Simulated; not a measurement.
# Simulated STM of Cu(111)-(2x1)-Tl surface alloy

Wanted: filled- and empty-state images of Cu(111)-(2x1)-Tl surface alloy.

Calculated with an electronic-structure code; plane-wave DFT, PBE, built-in PAW, in the first sound run; inputs show where later runs differ.

### 1. The starting structure

The cell holds 8 atoms: 7 Cu and 1 Tl. Its edges and angles: a = 5.105 Å, b = 2.553 Å, c = 23.761 Å, α = 90.0°, β = 90.0°, γ = 60.0°. Vacuum lies along c.

Coordinates:

```cif
data_structure
_symmetry_space_group_name_H-M 'P 1'
_symmetry_Int_Tables_number 1
_cell_length_a 5.1053
_cell_length_b 2.5527
_cell_length_c 23.7607
_cell_angle_alpha 90.000
_cell_angle_beta 90.000
_cell_angle_gamma 60.000
_cell_volume 268.17
loop_
_atom_site_label
_atom_site_type_symbol
_atom_site_fract_x
_atom_site_fract_y
_atom_site_fract_z
_atom_site_occupancy
Cu1 Cu 0.00000 0.00000 0.35773 1
Cu2 Cu 0.50000 0.00000 0.35773 1
Cu3 Cu 0.16667 0.33333 0.44545 1
Cu4 Cu 0.66667 0.33333 0.44545 1
Cu5 Cu 0.33333 0.66667 0.53317 1
Cu6 Cu 0.83333 0.66667 0.53317 1
Cu7 Cu 0.00000 0.00000 0.62089 1
Tl8 Tl 0.50000 0.00000 0.64227 1
```

### 2. Relaxing the slab

The structure is relaxed first, because levels and dipoles at a surface follow the positions of the outer atoms.

Input file input.yaml:

```yaml
crystal:
  lattice:
    - [5.1053109602, 0.0, 0.0]
    - [1.27632774, 2.2106644929, 0.0]
    - [0.0, 0.0, 23.7607034153]
  atoms:
    - { symbol: Cu, position: [0.0, 0.0, 0.357733517] }
    - { symbol: Cu, position: [0.5, 0.0, 0.357733517] }
    - { symbol: Cu, position: [0.16666667, 0.33333333, 0.4454512262] }
    - { symbol: Cu, position: [0.66666667, 0.33333333, 0.4454512262] }
    - { symbol: Cu, position: [0.33333333, 0.66666667, 0.5331689354] }
    - { symbol: Cu, position: [0.83333333, 0.66666667, 0.5331689354] }
    - { symbol: Cu, position: [0.0, 0.0, 0.6208866445] }
    - { symbol: Tl, position: [0.5, 0.0, 0.642266483] }
kpoints:
  mp_grid: { grid: [6, 12, 1] }
hamiltonian:
  xc: pbe
scf:
  occupations: { method: fermi_dirac, width: 0.1 }
  convergence: { dr2_threshold: 1.0e-08 }
efield:
  axis: 3
  dipole_correction: true
  ramp_position: 0.97
  ramp_width: 0.06
relax:
  f_tol: 0.015
  max_steps: 90
  constraints: [{ sites: [0, 1, 2, 3] }]
output:
  write_potential: true
  write_density: true
  volumetric_format: npy
```

On the command line:

```console
> dft run input.yaml --threads 4 --pin off --max-ram 6144MiB --backend cpu --events-out ev --progress --plain --runs-dir out
```

The runs that follow: band densities for the images; A changed input; the same run with other settings. Settings of the main run: cutoff 420 eV, 12×30×1 k-mesh, Fermi-Dirac occupations, smearing width 0.05 eV, surface Cu(111)-(2x1)-Tl surface alloy, biases (-0.2, -0.7, -1.5, 0.2, 0.7, 1.5) V, heights (2.5, 4) Å, PAW set soft 2.

Before running: what should come out for the filled states, sample bias -0.2 V, setpoint the mean density at 4 Å?

The bright spots lie over Tl in the filled states and over Tl in the empty states, with corrugations from 0.32 to 1.1 Å. Between 3 and 5 Å the density falls as exp(−2κz) with κ from 0.82 to 1.11 Å⁻¹, so the current drops by a factor of 5.2 to 9.1 per ångström. The Tersoff-Hamann model takes an s-wave tip and leaves out forces between tip and sample. Images nearer than 3 Å are at the edge of what it can describe.

* work function: 3.63 eV
* filled states, sample bias -0.2 V, setpoint the mean density at 2.5 Å: corrugation 0.81 Å, highest over Tl
* filled states, sample bias -0.2 V, setpoint the mean density at 4 Å: corrugation 0.32 Å, highest over Tl
* filled states, sample bias -0.7 V, setpoint the mean density at 2.5 Å: corrugation 0.80 Å, highest over Tl
* filled states, sample bias -0.7 V, setpoint the mean density at 4 Å: corrugation 0.36 Å, highest over Tl
* filled states, sample bias -1.5 V, setpoint the mean density at 2.5 Å: corrugation 0.81 Å, highest over Tl
* filled states, sample bias -1.5 V, setpoint the mean density at 4 Å: corrugation 0.38 Å, highest over Tl
* empty states, sample bias +0.2 V, setpoint the mean density at 2.5 Å: corrugation 1.1 Å, highest over Tl
* empty states, sample bias +0.2 V, setpoint the mean density at 4 Å: corrugation 0.54 Å, highest over Tl
* empty states, sample bias +0.7 V, setpoint the mean density at 2.5 Å: corrugation 1.0 Å, highest over Tl
* empty states, sample bias +0.7 V, setpoint the mean density at 4 Å: corrugation 0.44 Å, highest over Tl
* empty states, sample bias +1.5 V, setpoint the mean density at 2.5 Å: corrugation 1.1 Å, highest over Tl
* empty states, sample bias +1.5 V, setpoint the mean density at 4 Å: corrugation 0.35 Å, highest over Tl

The in-plane cell was held at the value typed in, not relaxed. Spin-orbit coupling is left out, which matters for the bands of elements this heavy.

Wall times in the study that this comes from, which may hold more runs than are used here (PBE, TlCu7, 8 atoms, cutoff 420 eV), all on 4 threads of Arm Neoverse V1, shared host:

| run | k-mesh | wall time |
| --- | --- | --- |
| relaxation of atoms | 6×12×1 | 2.3 min |
| SCF and DOS | 12×30×1 | 4.1 min |
| SCF (altered settings) | 4×7×1 | 20 s |
| SCF (altered settings) | 12×30×1 | 4.3 min |

[Logs are printed without paths, hosts, clocks, repeated set-up lines and the standing remarks that a program may print on its own settings, such as how far it seeks lower states.]

[Hosts, paths, dates, database ids (printed as entryN), source tags and the programs' standing remarks are cut or masked in the printed files.]
